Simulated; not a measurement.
# Simulated STM of Cu(111)-(2x2)-Pb, top site

Wanted: filled- and empty-state images of Cu(111)-(2x2)-Pb, top site.

Program: an electronic-structure code. Level of theory: plane-wave DFT, PBE, built-in PAW, in the first sound run; inputs show where later runs differ. Results are calculated unless marked as measured.

**1. The starting structure**

The cell holds 17 atoms: 16 Cu and 1 Pb. Its edges and angles: a = 5.105 Å, b = 5.105 Å, c = 26.088 Å, α = 90.0°, β = 90.0°, γ = 60.0°. Vacuum lies along c.

**2. Relaxation**

The structure is relaxed first, because levels and dipoles at a surface follow the positions of the outer atoms.

The input, input.yaml:

```yaml
crystal:
  lattice:
    - [5.1053109602, 0.0, 0.0]
    - [2.5526554801, 4.4213289857, 0.0]
    - [0.0, 0.0, 26.0877582649]
  atoms:
    - { symbol: Cu, position: [0.0, 0.0, 0.3258233196] }
    - { symbol: Cu, position: [0.0, 0.5, 0.3258233196] }
    - { symbol: Cu, position: [0.5, 0.0, 0.3258233196] }
    - { symbol: Cu, position: [0.5, 0.5, 0.3258233196] }
    - { symbol: Cu, position: [0.16666667, 0.16666667, 0.405716519] }
    - { symbol: Cu, position: [0.16666667, 0.66666667, 0.405716519] }
    - { symbol: Cu, position: [0.66666667, 0.16666667, 0.405716519] }
    - { symbol: Cu, position: [0.66666667, 0.66666667, 0.405716519] }
    - { symbol: Cu, position: [0.33333333, 0.33333333, 0.4856097184] }
    - { symbol: Cu, position: [0.33333333, 0.83333333, 0.4856097184] }
    - { symbol: Cu, position: [0.83333333, 0.33333333, 0.4856097184] }
    - { symbol: Cu, position: [0.83333333, 0.83333333, 0.4856097184] }
    - { symbol: Cu, position: [0.0, 0.0, 0.5655029177] }
    - { symbol: Cu, position: [0.0, 0.5, 0.5655029177] }
    - { symbol: Cu, position: [0.5, 0.0, 0.5655029177] }
    - { symbol: Cu, position: [0.5, 0.5, 0.5655029177] }
    - { symbol: Pb, position: [0.0, 0.0, 0.6741766804] }
kpoints:
  mp_grid: { grid: [6, 6, 1] }
hamiltonian:
  xc: pbe
scf:
  occupations: { method: fermi_dirac, width: 0.1 }
  convergence: { dr2_threshold: 1.0e-08 }
efield:
  axis: 3
  dipole_correction: true
  ramp_position: 0.97
  ramp_width: 0.06
relax:
  f_tol: 0.015
  max_steps: 90
  constraints: [{ sites: [0, 1, 2, 3, 4, 5, 6, 7] }]
output:
  write_potential: true
  write_density: true
  volumetric_format: npy
```

Command:

```console
$ dft run input.yaml --threads 4 --pin off --max-ram 12288MiB --backend cpu --events-out ev --progress --plain --runs-dir out
```

Numbers of over 12 decimals in the logs are rounded to 6 here.

What it wrote:

```text
Engine: dft, x86_64-unknown-linux-gnu
Pseudopotentials: kind: paw
Pseudopotential: Cu, paw, valence charge 19, recommended cutoff 420 eV (normal), Cu.paw
Pseudopotential: Pb, paw, valence charge 14, recommended cutoff 420 eV (normal), Pb.paw
Functional definition: PBE
  parameter kappa = 0.804
  parameter beta = 0.066725
  exchange = pbe_x(kappa = kappa, mu = beta*pi^2/3)
  correlation = pbe_c(beta = beta)
Crystal: 17 atoms, lattice volume = 588.860 Å³
Basis set: ecut = 420 eV, 11589 PW (Γ), exchange–correlation on 72×72×360 points (8 copies of the dense FFT grid, shifted against one another)
Bands: 191, of which v1, the nominal top of the filled ones, is band 159 counted from 1 (158 counted from 0)
Symmetry: 6 space group operations
Space group: P3m1 (ITA 156), of the structure as read, at distance tolerance 8.4e-5 Å
k-points: 7 of 36 (time reversal used)
Non-local potential: Cu, projectors of the file, l = 0: 3, l = 1: 2, l = 2: 3, l = 3: 1
Non-local potential: Pb, projectors of the file, l = 0: 2, l = 1: 2, l = 2: 2, l = 3: 2
PAW form: soft (Blöchl's): semilocal exchange-correlation on the pseudo side does not see the compensation charge
PAW one-centre angular grid: Cu, 590 points (default); XC on 64 Gauss nodes
PAW one-centre angular grid: Pb, 590 points (default); XC on 64 Gauss nodes
Initial density: superposition of atomic densities (neutral atoms: chi_scale 0, normalization atom), corrected by the library's trained network
Initial wavefunctions: pseudopotential atomic-orbital guess
Functional: x = pbe(κ = 0.804, μ = 0.219515), c = pbe(β = 0.066725)
SCF iter   1: F=—  HF=-117905.103529 eV  |F-HF|=—  |Δ(HF+E_count)|=         —  Δρ=4.03e-3  dr2=2.49e0  ethr=1.77e-3  p=0.192 e·Å  D=5.89e-2 V/Å  ΔV_dip=-1.54 eV  dr2_dipole=1.37e0  V_vac-E_F(+/−)=3.31/4.84 eV  ⟨swp⟩=6.9  Hψ=5306  notcnv=0  defer=101
efield: sawtooth ramp at fractional position 0.9700 (set: `efield.ramp_position`, or a place that a band, a saddle search or an elastic batch's reference lends), width 0.0600; the density the first Hamiltonian is built on has a dipole p = 0.192 e·Å; the dipole correction subtracts the counter field D = 5.89e-2 V/Å, which shifts the + side's vacuum level by -1.54 eV against the − side's; the planar-averaged density in the ramp window peaks in size at 5.2e-5 e/Å³
preconditioner: auto → LDOS  [metal: Δε(μ)=0.039 eV  Ē_g=8.428 eV  σ=0.100 eV  W_gap=0.10  n_scr=128 (ndim 8)  ℏωp=21.1 eV  f_vac=0.580  D(μ)=8.97/eV (n_scr^D=54)  β→1.0]
SCF iter   2: F=—  HF=-117905.063326 eV  |F-HF|=—  |Δ(HF+E_count)|=   4.02e-2  Δρ=2.28e-3  dr2=5.07e-2  ethr=7.82e-4  p=0.162 e·Å  D=4.97e-2 V/Å  ΔV_dip=-1.30 eV  dr2_dipole=1.35e-2  V_vac-E_F(+/−)=3.51/4.81 eV  ⟨swp⟩=2.4  Hψ=1606  notcnv=0  defer=119
SCF iter   3: F=—  HF=-117905.073887 eV  |F-HF|=—  |Δ(HF+E_count)|=   1.06e-2  Δρ=3.31e-3  dr2=4.89e-2  ethr=1.59e-5  p=0.155 e·Å  D=4.75e-2 V/Å  ΔV_dip=-1.24 eV  dr2_dipole=3.69e-3  V_vac-E_F(+/−)=3.54/4.78 eV  ⟨swp⟩=2.3  Hψ=2371  notcnv=0  defer=119
SCF iter   4: F=—  HF=-117905.066005 eV  |F-HF|=—  |Δ(HF+E_count)|=   7.88e-3  Δρ=1.36e-3  dr2=8.95e-3  ethr=1.54e-5  p=0.155 e·Å  D=4.78e-2 V/Å  ΔV_dip=-1.25 eV  dr2_dipole=3.04e-4  V_vac-E_F(+/−)=3.55/4.79 eV  ⟨swp⟩=2.0  Hψ=2024  notcnv=0  defer=119
SCF iter   5: F=—  HF=-117905.064951 eV  |F-HF|=—  |Δ(HF+E_count)|=   1.05e-3  Δρ=2.45e-4  dr2=6.89e-4  ethr=2.81e-6  p=0.155 e·Å  D=4.77e-2 V/Å  ΔV_dip=-1.24 eV  dr2_dipole=3.28e-5  V_vac-E_F(+/−)=3.56/4.80 eV  ⟨swp⟩=2.0  Hψ=1798  notcnv=0  defer=119
SCF iter   6: F=—  HF=-117905.065010 eV  |F-HF|=—  |Δ(HF+E_count)|=   5.93e-5  Δρ=1.98e-4  dr2=2.62e-4  ethr=2.17e-7  p=0.155 e·Å  D=4.76e-2 V/Å  ΔV_dip=-1.24 eV  dr2_dipole=3.37e-6  V_vac-E_F(+/−)=3.56/4.80 eV  ⟨swp⟩=2.1  Hψ=1840  notcnv=0  defer=119
SCF iter   7: F=—  HF=-117905.065088 eV  |F-HF|=—  |Δ(HF+E_count)|=   7.73e-5  Δρ=3.61e-5  dr2=2.01e-5  ethr=8.23e-8  p=0.155 e·Å  D=4.76e-2 V/Å  ΔV_dip=-1.24 eV  dr2_dipole=2.55e-6  V_vac-E_F(+/−)=3.57/4.81 eV  ⟨swp⟩=2.0  Hψ=1767  notcnv=0  defer=119
SCF iter   8: F=—  HF=-117905.064911 eV  |F-HF|=—  |Δ(HF+E_count)|=   1.76e-4  Δρ=2.68e-5  dr2=4.57e-6  ethr=6.32e-9  p=0.155 e·Å  D=4.76e-2 V/Å  ΔV_dip=-1.24 eV  dr2_dipole=1.32e-10  V_vac-E_F(+/−)=3.57/4.81 eV  ⟨swp⟩=2.0  Hψ=2008  notcnv=0  defer=119
SCF iter   9: F=—  HF=-117905.064912 eV  |F-HF|=—  |Δ(HF+E_count)|=   1.05e-6  Δρ=1.34e-5  dr2=1.56e-6  ethr=1.44e-9  p=0.155 e·Å  D=4.76e-2 V/Å  ΔV_dip=-1.24 eV  dr2_dipole=2.58e-9  V_vac-E_F(+/−)=3.57/4.81 eV  ⟨swp⟩=2.0  Hψ=1836  notcnv=0  defer=119
SCF iter  10: F=—  HF=-117905.064913 eV  |F-HF|=—  |Δ(HF+E_count)|=   1.71e-7  Δρ=8.20e-6  dr2=4.73e-7  ethr=4.90e-10  p=0.155 e·Å  D=4.76e-2 V/Å  ΔV_dip=-1.24 eV  dr2_dipole=5.09e-8  V_vac-E_F(+/−)=3.57/4.81 eV  ⟨swp⟩=2.0  Hψ=1928  notcnv=0  defer=119
SCF iter  11: F=—  HF=-117905.064913 eV  |F-HF|=—  |Δ(HF+E_count)|=   1.31e-7  Δρ=4.44e-6  dr2=9.67e-8  ethr=1.49e-10  p=0.155 e·Å  D=4.76e-2 V/Å  ΔV_dip=-1.24 eV  dr2_dipole=1.88e-9  V_vac-E_F(+/−)=3.57/4.81 eV  ⟨swp⟩=2.0  Hψ=1861  notcnv=0  defer=119
SCF iter  12: F=—  HF=-117905.064913 eV  |F-HF|=—  |Δ(HF+E_count)|=   1.55e-7  Δρ=2.05e-6  dr2=2.46e-8  ethr=3.04e-11  p=0.155 e·Å  D=4.76e-2 V/Å  ΔV_dip=-1.24 eV  dr2_dipole=1.36e-9  V_vac-E_F(+/−)=3.57/4.81 eV  ⟨swp⟩=2.0  Hψ=1919  notcnv=0  defer=119
SCF iter  13: F=—  HF=-117905.064913 eV  |F-HF|=—  |Δ(HF+E_count)|=   8.94e-8  Δρ=1.35e-6  dr2=1.21e-8  ethr=3.14e-12  p=0.155 e·Å  D=4.76e-2 V/Å  ΔV_dip=-1.24 eV  dr2_dipole=4.48e-11  V_vac-E_F(+/−)=3.57/4.81 eV  ⟨swp⟩=9.1  Hψ=8893  notcnv=0
SCF iter  14: F=-117905.064913 eV  HF=-117905.064913 eV  |F-HF|=1.92e-8  |Δ(HF+E_count)|=   4.91e-8  Δρ=5.58e-7  dr2=2.55e-9  ethr=3.14e-12  p=0.155 e·Å  D=4.76e-2 V/Å  ΔV_dip=-1.24 eV  dr2_dipole=1.49e-11  V_vac-E_F(+/−)=3.57/4.81 eV  ⟨swp⟩=8.7  Hψ=8081  notcnv=0
SCF 1 converged in 14 iterations: F = -117905.064913 eV  dr2 = 2.55e-9
  greatest PAW one-centre occupation: 1.000 electrons in one spin orbital (limit 2), on the Cu atom at site 15 (counted from 0), in its partial waves of l = 0
relax step   1: F+E_penalty+E_count = -117905.06491305 eV  Δ(F+E_penalty+E_count) = +0.000e0 eV  max|allowed force component| = 1.328e0 eV/Å  Δτ_max = 0.0000 Å  (14 SCF iters, accepted)
Initial density: handed on by an earlier stage of this run
Initial wavefunctions: those handed on with the density
iter 1 solved again at ethr=2.76e-5 eV; its pass at ethr=3.10e-3 eV (dr2=8.78e-2 eV) is discarded
[...]
preconditioner: auto → LDOS  [metal: Δε(μ)=0.139 eV  Ē_g=8.629 eV  σ=0.100 eV  W_gap=0.33  n_scr=128 (ndim 8)  ℏωp=21.1 eV  f_vac=0.588  D(μ)=8.15/eV (n_scr^D=42)  β→1.0]
SCF iter   2: F=—  HF=-117905.541954 eV  |F-HF|=—  |Δ(HF+E_count)|=   8.88e-4  Δρ=6.19e-4  dr2=1.95e-3  ethr=1.07e-6  p=0.129 e·Å  D=3.97e-2 V/Å  ΔV_dip=-1.04 eV  dr2_dipole=9.85e-5  V_vac-E_F(+/−)=3.77/4.81 eV  ⟨swp⟩=2.1  Hψ=2420  notcnv=0  defer=123
SCF iter   3: F=—  HF=-117905.541921 eV  |F-HF|=—  |Δ(HF+E_count)|=   3.24e-5  Δρ=6.77e-4  dr2=1.73e-3  ethr=6.12e-7  p=0.129 e·Å  D=3.97e-2 V/Å  ΔV_dip=-1.04 eV  dr2_dipole=9.06e-5  V_vac-E_F(+/−)=3.77/4.81 eV  ⟨swp⟩=2.0  Hψ=2271  notcnv=0  defer=123
SCF iter   4: F=—  HF=-117905.541638 eV  |F-HF|=—  |Δ(HF+E_count)|=   2.83e-4  Δρ=1.81e-4  dr2=1.34e-4  ethr=5.44e-7  p=0.129 e·Å  D=3.97e-2 V/Å  ΔV_dip=-1.04 eV  dr2_dipole=8.69e-6  V_vac-E_F(+/−)=3.77/4.81 eV  ⟨swp⟩=2.0  Hψ=1752  notcnv=0  defer=123
SCF iter   5: F=—  HF=-117905.541608 eV  |F-HF|=—  |Δ(HF+E_count)|=   3.06e-5  Δρ=1.26e-4  dr2=5.28e-5  ethr=4.21e-8  p=0.129 e·Å  D=3.97e-2 V/Å  ΔV_dip=-1.04 eV  dr2_dipole=4.58e-7  V_vac-E_F(+/−)=3.77/4.81 eV  ⟨swp⟩=2.0  Hψ=1988  notcnv=0  defer=123
SCF iter   6: F=—  HF=-117905.541596 eV  |F-HF|=—  |Δ(HF+E_count)|=   1.18e-5  Δρ=2.01e-5  dr2=2.19e-6  ethr=1.66e-8  p=0.129 e·Å  D=3.97e-2 V/Å  ΔV_dip=-1.04 eV  dr2_dipole=1.94e-7  V_vac-E_F(+/−)=3.77/4.81 eV  ⟨swp⟩=2.0  Hψ=1794  notcnv=0  defer=123
SCF iter   7: F=—  HF=-117905.541344 eV  |F-HF|=—  |Δ(HF+E_count)|=   2.51e-4  Δρ=1.27e-5  dr2=7.74e-7  ethr=6.88e-10  p=0.129 e·Å  D=3.97e-2 V/Å  ΔV_dip=-1.04 eV  dr2_dipole=1.75e-9  V_vac-E_F(+/−)=3.77/4.81 eV  ⟨swp⟩=3.0  Hψ=2448  notcnv=0  defer=123
SCF iter   8: F=—  HF=-117905.541345 eV  |F-HF|=—  |Δ(HF+E_count)|=   2.74e-7  Δρ=6.59e-6  dr2=2.44e-7  ethr=2.43e-10  p=0.129 e·Å  D=3.97e-2 V/Å  ΔV_dip=-1.04 eV  dr2_dipole=1.55e-11  V_vac-E_F(+/−)=3.77/4.81 eV  ⟨swp⟩=2.0  Hψ=1833  notcnv=0  defer=123
SCF iter   9: F=—  HF=-117905.541345 eV  |F-HF|=—  |Δ(HF+E_count)|=   9.27e-9  Δρ=1.82e-6  dr2=2.06e-8  ethr=7.66e-11  p=0.129 e·Å  D=3.97e-2 V/Å  ΔV_dip=-1.04 eV  dr2_dipole=1.05e-9  V_vac-E_F(+/−)=3.78/4.81 eV  ⟨swp⟩=2.0  Hψ=1858  notcnv=0  defer=123
SCF iter  10: F=-117905.541345 eV  HF=-117905.541345 eV  |F-HF|=5.50e-8  |Δ(HF+E_count)|=   5.20e-8  Δρ=1.13e-6  dr2=6.60e-9  ethr=3.14e-12  p=0.129 e·Å  D=3.97e-2 V/Å  ΔV_dip=-1.04 eV  dr2_dipole=1.29e-10  V_vac-E_F(+/−)=3.78/4.81 eV  ⟨swp⟩=9.1  Hψ=8962  notcnv=0
SCF 6 converged in 10 iterations: F = -117905.541345 eV  dr2 = 6.60e-9
relax step   6: F+E_penalty+E_count = -117905.54134487 eV  Δ(F+E_penalty+E_count) = -1.008e-3 eV  max|allowed force component| = 1.441e-2 eV/Å  Δτ_max = 0.0165 Å  (10 SCF iters, accepted)
NSCF: frozen V_eff on 7 k-points
the band table was solved once a step of the walk had ended and its energy, with any forces and stress, was formed, with the checks that follow a solve (6174 applications of the Hamiltonian). They found nothing against the state; the energy, forces and stress were not computed again (output.eigenvalues in the input reference)
WARN: The input density's exchange-correlation potential varies sharply where the density is thin. Do not read a vacuum level from v_tot or v_xc, or from such a field of the output density. On a cell that repeats whose density bears no net charge and no dipole along the vacuum's axis use v_es (v_loc + v_h of the components); under efield.dipole_correction with no amplitude use v_es + v_field, which holds any external [...]
SCF converged after 10 iterations
Free energy (F): -117905.541345 eV
Harris-Foulkes:  -117905.541345 eV  (|F-HF|=5.50e-8)
Internal energy: -117905.275210 eV  (E = F + TS)
E sigma→0 (E₀):  -117905.408277 eV
Entropy (-TS):   -0.266135 eV (-15.655 meV/atom)
Fermi energy:    3.288644 eV
Dipole field:    D = 0.039686 V/Å  (p = 0.129147 e·Å, saw-weighted, corrected)
Work function:   Φ+ = 3.7750 eV   Φ− = 4.8103 eV
Levels:          The Fermi level and band energies are counted from a zero that moves with the ramp; work functions are not
--- Per-component energies (eV) ---
  E_band       = -9946.300733
  E_kinetic    = 5080.696718
  E_local      = -835936.084474  (includes V_loc(G=0)·N_el)
  E_nonlocal   = 6600.271562
  E_hartree    = 411925.824594
  E_xc         = -1644.424176
  E_vxc        = -1968.782445  (∫ρ·V_xc dr)
  E_paw        = -37024.783393  (= ΣΔE_a)
  E_vpaw       = -7588.723834  (= ΣTr[D̂ρ^β])
  E_aug_tail   = 0.004456  (compensation charges beyond the density's cutoff)
  E_efield     = 0.002563  (sawtooth field / dipole correction)
  E_vefield    = 14.685545  (∫n·V_field dr)
  E_ewald      = 333093.216942
  E_smearing   = -0.266135  (= −TS)
  E_closure    = -0.000000  (closes the sum)
  Σ components = -117905.541345   (vs F -117905.541345, Δ=0.00e0)
--- Forces (eV/Å), atoms counted from 1 ---
  atom   1  Cu     0.00000000    -0.00000000    -0.02857659
  atom   2  Cu    -0.00639915     0.00369455    -0.01265650
  atom   3  Cu     0.00000000    -0.00738911    -0.01265650
  atom   4  Cu     0.00639915     0.00369455    -0.01265650
  atom   5  Cu     0.05205757     0.03005545     0.06631446
  atom   6  Cu    -0.00000000    -0.06011091     0.06631446
  atom   7  Cu    -0.05205757     0.03005545     0.06631446
  atom   8  Cu    -0.00000000    -0.00000000    -0.13194682
  atom   9  Cu     0.00000000     0.00000000    -0.00418905
  atom  10  Cu     0.00259856    -0.00150028    -0.00282949
  atom  11  Cu     0.00000000     0.00300056    -0.00282949
  atom  12  Cu    -0.00259856    -0.00150028    -0.00282949
  atom  13  Cu    -0.00000000     0.00000000     0.01440722
  atom  14  Cu    -0.00024893     0.00014372     0.00339117
  atom  15  Cu    -0.00000000    -0.00028744     0.00339117
  atom  16  Cu     0.00024893     0.00014372     0.00339117
  atom  17  Pb    -0.00000000    -0.00000000    -0.01240999
  max |Σ_I F_I| component: 5.63e-5 eV/Å
--- Band table (eV; the first three rows and the last of 7) ---
  k-point 0: bands = [... 155 lower, 2.8672, 2.8672, 3.1053, 3.7109, 3.7109, 4.0678, 4.4028, 4.4028, ... 28 higher]
  k-point 1: bands = [... 155 lower, 2.5523, 3.0024, 3.0777, 3.3902, 3.4411, 3.5417, 3.7963, 4.4004, ... 28 higher]
  k-point 2: bands = [... 155 lower, 2.4837, 2.8485, 3.1043, 3.1619, 3.4853, 3.6124, 3.9738, 4.3472, ... 28 higher]
  k-point 6: bands = [... 155 lower, 1.7069, 2.3070, 2.3542, 2.4100, 3.6285, 3.6441, 4.0268, 5.3344, ... 28 higher]
--- Relaxed structure (6 steps of the walk, 6 accepted, 0 SCFs on fresh bases) ---
  F+E_penalty+E_count = -117905.54134487 eV   max|allowed force component| = 1.441e-2 eV/Å
  atoms:
    - { symbol: Cu, position: [0.0, 0.0, 0.3258233196] }
    - { symbol: Cu, position: [0.0, 0.500000, 0.3258233196] }
    - { symbol: Cu, position: [0.500000, 0.0, 0.3258233196] }
    - { symbol: Cu, position: [0.5, 0.500000, 0.3258233196] }
    - { symbol: Cu, position: [0.166667, 0.166667, 0.405716519] }
    - { symbol: Cu, position: [0.166667, 0.666667, 0.405716519] }
    - { symbol: Cu, position: [0.666667, 0.166667, 0.405716519] }
    - { symbol: Cu, position: [0.666667, 0.666667, 0.405716519] }
    - { symbol: Cu, position: [0.333333, 0.333333, 0.488355] }
    - { symbol: Cu, position: [0.339553, 0.830224, 0.484901] }
    - { symbol: Cu, position: [0.830224, 0.339553, 0.484901] }
    - { symbol: Cu, position: [0.830224, 0.830224, 0.484901] }
    - { symbol: Cu, position: [-2.9016047729593375e-18, 0, 0.557831] }
    - { symbol: Cu, position: [-0.0012147, 0.500607, 0.570993] }
    - { symbol: Cu, position: [0.500607, -0.0012147, 0.570993] }
    - { symbol: Cu, position: [0.500607, 0.500607, 0.570993] }
    - { symbol: Pb, position: [-7.530187103231457e-18, 0, 0.654267] }
```

It took 89 s on 4 threads of Intel Xeon 6975P-C (Granite Rapids), shared host; peak memory 2.6 GiB.

Relaxation path:

| step | energy less that of the first step (eV) | largest force component (eV/Å) |
| --- | --- | --- |
| 1 | 0.0000 | 1.3284 |
| 2 | -0.2521 | 1.0258 |
| 3 | -0.4142 | 0.5512 |
| 4 | -0.4641 | 0.2619 |
| 5 | -0.4754 | 0.0446 |
| 6 | -0.4764 | 0.0144 |

The run keeps the 6 symmetry operations that it works with, so distortions that break them were not tested.

The atoms that moved most (Å):

| atom | dx | dy | dz | length |
| --- | --- | --- | --- | --- |
| Pb17 | 0.000 | 0.000 | -0.519 | 0.519 |
| Cu13 | 0.000 | 0.000 | -0.200 | 0.200 |
| Cu16 | 0.005 | 0.003 | 0.143 | 0.143 |
| Cu15 | 0.000 | -0.005 | 0.143 | 0.143 |
| Cu14 | -0.005 | 0.003 | 0.143 | 0.143 |
| Cu9 | 0.000 | 0.000 | 0.072 | 0.072 |
| Cu11 | 0.000 | 0.027 | -0.018 | 0.033 |
| Cu10 | 0.024 | -0.014 | -0.018 | 0.033 |

The relaxed structure:

```cif
data_structure
_symmetry_space_group_name_H-M 'P 1'
_symmetry_Int_Tables_number 1
_cell_length_a 5.1053
_cell_length_b 5.1053
_cell_length_c 26.0878
_cell_angle_alpha 90.000
_cell_angle_beta 90.000
_cell_angle_gamma 60.000
_cell_volume 588.86
loop_
_atom_site_label
_atom_site_type_symbol
_atom_site_fract_x
_atom_site_fract_y
_atom_site_fract_z
_atom_site_occupancy
Cu1 Cu 0.00000 0.00000 0.32582 1
Cu2 Cu 0.00000 0.50000 0.32582 1
Cu3 Cu 0.50000 0.00000 0.32582 1
Cu4 Cu 0.50000 0.50000 0.32582 1
Cu5 Cu 0.16667 0.16667 0.40572 1
Cu6 Cu 0.16667 0.66667 0.40572 1
Cu7 Cu 0.66667 0.16667 0.40572 1
Cu8 Cu 0.66667 0.66667 0.40572 1
Cu9 Cu 0.33333 0.33333 0.48835 1
Cu10 Cu 0.33955 0.83022 0.48490 1
Cu11 Cu 0.83022 0.33955 0.48490 1
Cu12 Cu 0.83022 0.83022 0.48490 1
Cu13 Cu 0.00000 0.00000 0.55783 1
Cu14 Cu 0.99879 0.50061 0.57099 1
Cu15 Cu 0.50061 0.99879 0.57099 1
Cu16 Cu 0.50061 0.50061 0.57099 1
Pb17 Pb 0.00000 0.00000 0.65427 1
```

This step gave:

* energy at zero smearing: -117905.4083 eV
* work function, upper face: 3.775 eV
* work function, lower face: 4.810 eV
* dipole along the normal: 0.1291 e·Å
* step between the vacuum levels: -1.035 eV

The relaxation took 6 steps and lowered the energy by 0.48 eV; the largest force on the free atoms ends at 0.014 eV/Å.

The work function of the upper face is 3.78 eV.

[end of part 1 of 3]

[Logs are printed without paths, hosts, clocks, repeated set-up lines and the standing remarks that a program may print on its own settings, such as how far it seeks lower states.]

[Hosts, paths, dates, database ids (printed as entryN), source tags and the programs' standing remarks are cut or masked in the printed files.]
